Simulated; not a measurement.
**1 ML Fe on Ag(111), fcc site, 2 substrate layers: parallel and opposed starts**

Wanted: the moments of 1 ML Fe on Ag(111), fcc site, 2 substrate layers and the energy of each order that was tried.

Calculated with an electronic-structure code; PBEsol; plane-wave spin-polarised DFT, collinear, PAW, relaxation of atoms; PAW set soft_1.

This is a report of a sequence of runs, with most program output left out.

### 1. The starting structure

The cell holds 3 atoms: 2 Ag and 1 Fe. Its edges and angles: a = 2.889 Å, b = 2.889 Å, c = 18.488 Å, α = 90.0°, β = 90.0°, γ = 120.0°. pseudomorphic film on the measured substrate lattice, hard-sphere layer spacings, unrelaxed, 14 A of vacuum. Vacuum lies along c.

### 2. A first, coarse relaxation

The atoms that the input leaves free are moved downhill until their forces fall under the threshold; the cell stays fixed.

Input file input.yaml:

```yaml
crystal:
  lattice:
    - [2.888885, 0.0, 0.0]
    - [-1.444442, 2.501848, 0.0]
    - [0.0, 0.0, 18.487643]
  atoms:
    - { symbol: Ag, position: [0.0, 0.0, 0.378631] }
    - { symbol: Ag, position: [0.666667, 0.333333, 0.506217] }
    - { symbol: Fe, position: [0.333333, 0.666667, 0.621369], spin: 2.8 }
magnetization:
  spin_polarized: true
kpoints:
  mp_grid: { grid: [10, 10, 1] }
hamiltonian:
  xc: pbesol
  pseudopotentials: { kind: paw, paw: { folder: soft_1 }, xc_functional: pbe }
scf:
  occupations: { method: fermi_dirac, width: 0.1 }
  lower_state_search: "off"
relax:
  adjacent_minimum: "off"
  f_tol: 0.05
  max_steps: 40
```

Run with:

```sh
$ dft run input.yaml --threads 4 --pin off --max-ram 8192MiB --backend cpu --events-out ev --progress --plain --runs-dir out
```

It took 8.3 s on 4 threads of Arm Neoverse V2, shared host; peak memory 0.45 GiB; 31 s of CPU time.

The steps of the relaxation:

| step | energy less that of the first step (eV) | largest force component (eV/Å) |
| --- | --- | --- |
| 1 | 0.0000 | 0.1479 |
| 2 | -0.0016 | 0.1321 |
| 3 | -0.0039 | 0.0086 |

The run keeps the 6 symmetry operations that it works with, so distortions that break them were not tested.

The atoms that moved most (Å):

| atom | dx | dy | dz | length |
| --- | --- | --- | --- | --- |
| Ag1 | 0.000 | 0.000 | 0.036 | 0.036 |
| Fe3 | 0.000 | 0.000 | -0.023 | 0.023 |
| Ag2 | 0.000 | 0.000 | -0.012 | 0.012 |

Final coordinates:

```cif
data_structure
_symmetry_space_group_name_H-M 'P 1'
_symmetry_Int_Tables_number 1
_cell_length_a 2.8889
_cell_length_b 2.8889
_cell_length_c 18.4876
_cell_angle_alpha 90.000
_cell_angle_beta 90.000
_cell_angle_gamma 120.000
_cell_volume 133.62
loop_
_atom_site_label
_atom_site_type_symbol
_atom_site_fract_x
_atom_site_fract_y
_atom_site_fract_z
_atom_site_occupancy
Ag1 Ag 0.00000 0.00000 0.38056 1
Ag2 Ag 0.66667 0.33333 0.50556 1
Fe3 Fe 0.33333 0.66667 0.62011 1
```

The relaxation ends 1.3 meV an atom lower, with a largest force component of 0.0086 eV/Å.

### 3. Relaxation

Starting from the last geometry, the atoms are relaxed further.

input.yaml, the sections that differ from step 2:

```yaml
crystal:
  lattice:
    - [2.88888512, -2.9e-07, 0.0]
    - [-1.44444231, 2.50184804, 0.0]
    - [0.0, 0.0, 18.487643]
  atoms:
    - { symbol: Ag, position: [0.0, 0.0, 0.38055541] }
    - { symbol: Ag, position: [0.66666667, 0.33333333, 0.50555613] }
    - { symbol: Fe, position: [0.33333333, 0.66666667, 0.62010546], spin: 2.8 }
kpoints:
  mp_grid: { grid: [14, 14, 1] }
relax:
  adjacent_minimum: "off"
  f_tol: 0.01
  max_steps: 60
# magnetization, hamiltonian, scf: as in step 2
```

It took 8.3 s on 4 threads; peak memory 0.49 GiB; 32 s of CPU time.

No atom moved by 0.005 Å in the relaxation.

### 4. Run 1 (ferro +)

A self-consistent run from these starting moments shows which magnetic state they lead to.

All moments start parallel, the simplest order.

Edit input.yaml of step 3 so:

```diff
@@ -19,5 +19,6 @@
   lower_state_search: "off"
-relax:
-  adjacent_minimum: "off"
-  f_tol: 0.01
-  max_steps: 60
+checkpoint:
+  write: ground.run
+  compress: false
+  write_wavefunctions: false
+  write_every: 100000
```

Wall time 6.4 s (4 threads); peak memory 0.46 GiB.

Site moment by atom:

| atom | site moment (μB) |
| --- | --- |
| Ag1 | 0.01 |
| Ag2 | 0.03 |
| Fe3 | 3.09 |

The run ends ferromagnetic, with moments up to 3.09 μB.

### 5. Order 2, typed as antiferro q=(0,1/2,0) +−

Wavevectors q are in fractions of the reciprocal vectors of the first cell as typed.

Opposed moments come next; the k mesh has the same density, so that energies compare.

The cell is doubled to 6 atoms to hold this order.

input.yaml, the sections that differ from step 4:

```yaml
crystal:
  lattice:
    - [2.88888512, -2.9e-07, 0.0]
    - [-2.88888462, 5.00369608, 0.0]
    - [0.0, 0.0, 18.487643]
  atoms:
    - { symbol: Ag, position: [0.0, 0.0, 0.38055541] }
    - { symbol: Ag, position: [0.0, 0.5, 0.38055541] }
    - { symbol: Ag, position: [0.66666667, 0.166666665, 0.50555613] }
    - { symbol: Ag, position: [0.66666667, 0.666666665, 0.50555613] }
    - { symbol: Fe, position: [0.33333333, 0.333333335, 0.62010546], spin: 2.8 }
    - { symbol: Fe, position: [0.33333333, 0.833333335, 0.62010546], spin: -2.8 }
kpoints:
  mp_grid: { grid: [14, 7, 1] }
# magnetization, hamiltonian, scf, checkpoint: as in step 4
```

It took 16 s on 4 threads; peak memory 1.1 GiB; 63 s of CPU time.

Site moment by atom:

| atom | site moment (μB) |
| --- | --- |
| Ag1 | 0.00 |
| Ag2 | 0.00 |
| Ag3 | 0.01 |
| Ag4 | -0.01 |
| Fe5 | 3.03 |
| Fe6 | -3.03 |

The run ends antiferromagnetic, with moments up to 3.03 μB, 40.6 meV an atom above the first run in free energy.

### 6. Energies of the orders

Lowest of the starts tried; no proof of the ground state. Ranking, by row:

| typed order | final state | order kept | energy over the lowest (meV an atom) | energy (meV a magnetic atom) | largest moment (μB) | net moment (μB a cell) | atoms |
| --- | --- | --- | --- | --- | --- | --- | --- |
| ferro + | ferromagnetic | yes | 0 | 0 | 3.095 | 3.173 | 3 |
| antiferro q=(0,1/2,0) +- | antiferromagnetic | yes | 40.58 | 121.8 | 3.031 | 0 | 6 |

### 7. Outcome

```json
{
  "lowest state found": "ferromagnetic (typed ferro +)",
  "largest site moment in that state": "3.09 μB",
  "net moment a cell in that state": "3.17 μB",
  "next state": "antiferromagnetic, 122 meV a magnetic atom higher"
}
```

**Reading.** Of the runs that finished, the ferromagnetic state from the start «ferro +» lies lowest, with moments up to 3.09 μB, 122 meV a magnetic atom below the next, an antiferromagnetic state. The moments on Fe change by no more than 3 % between the orders, so they keep their size.

**Limits.** Only free energies at a smearing of 0.1 eV are compared; with states at the Fermi level the differences shift at zero width. Only 2 distinct collinear end states were compared; further patterns, canted and longer-period orders are not in the ranking. The program's own search for lower states was off in the run that this rests on.

[Logs and program files are shortened in this print: banners, set-up blocks, solver, clock and traceback lines can be left out without a mark of their own.]

[Logs are printed without paths, hosts, clocks, repeated set-up lines and the standing remarks that a program may print on its own settings, such as how far it seeks lower states.]

[Hosts, paths, dates, database ids (printed as entryN), source tags and the programs' standing remarks are cut or masked in the printed files.]

[Where a cell is said to come from a database of computed structures, the database is the Materials Project.]
